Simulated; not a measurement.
Computed results, one entry a study.

**The honeycomb AlP bilayer (AB) under a gate**

The cell holds 4 atoms: 2 P and 2 Al. Its edges and angles: a = 3.849 Å, b = 3.849 Å, c = 37.071 Å, α = 90.0°, β = 90.0°, γ = 120.0°. Regions: layer 1: honeycomb AlP, 2 atoms (1 P and 1 Al); layer 2: honeycomb AlP, 2 atoms (1 P and 1 Al). Vacuum lies along c.

| Quantity | Value |
| --- | --- |
| method | plane-wave DFT, PBE-D3(BJ), built-in PAW (and 1 further level or step) |
| program | unnamed code |
| settings of one run | cutoff 420 eV, 72×72×1 k-mesh, Fermi-Dirac occupations, smearing width 0.02585 eV, 2 layers, stack honeycomb AlP bilayer (AB), gates one, above, added electrons 0, PAW set soft 2, distance from the layer to a gate 5 Å |
| cost | 15 runs, 27 min in all on 4 threads of Arm Neoverse V1, shared host (the runs of this entry) |
| gap with uncharged gates | 0.892 eV |
| gate voltage at 10×10¹³ holes per cm² | -7.43 V |
| gate voltage at 10×10¹³ electrons per cm² | +7.36 V |
| total capacitance near 8×10¹³ holes per cm² | 2.26 µF/cm² |

Putting 10×10¹³ holes per cm² on the layer takes -7.43 V on the gate; how far the Fermi level moves against the bands is taken for single layers without spin and with an even electron count alone. Between the first holes and the first electrons the voltage runs over 2.21 V: the drop across the plates for that charge, plus the way of the Fermi level through the region of the 0.89 eV gap. The zero of the voltage lies where the smearing puts the uncharged Fermi level.

[Hosts, paths, dates, database ids (printed as entryN), source tags and the programs' standing remarks are cut or masked in the printed files.]

[Maps of the electrostatic potential energy from the program leave out the sawtooth potential of an applied field or a dipole correction, so their vacuum need not be flat; planar profiles and work functions include it.]
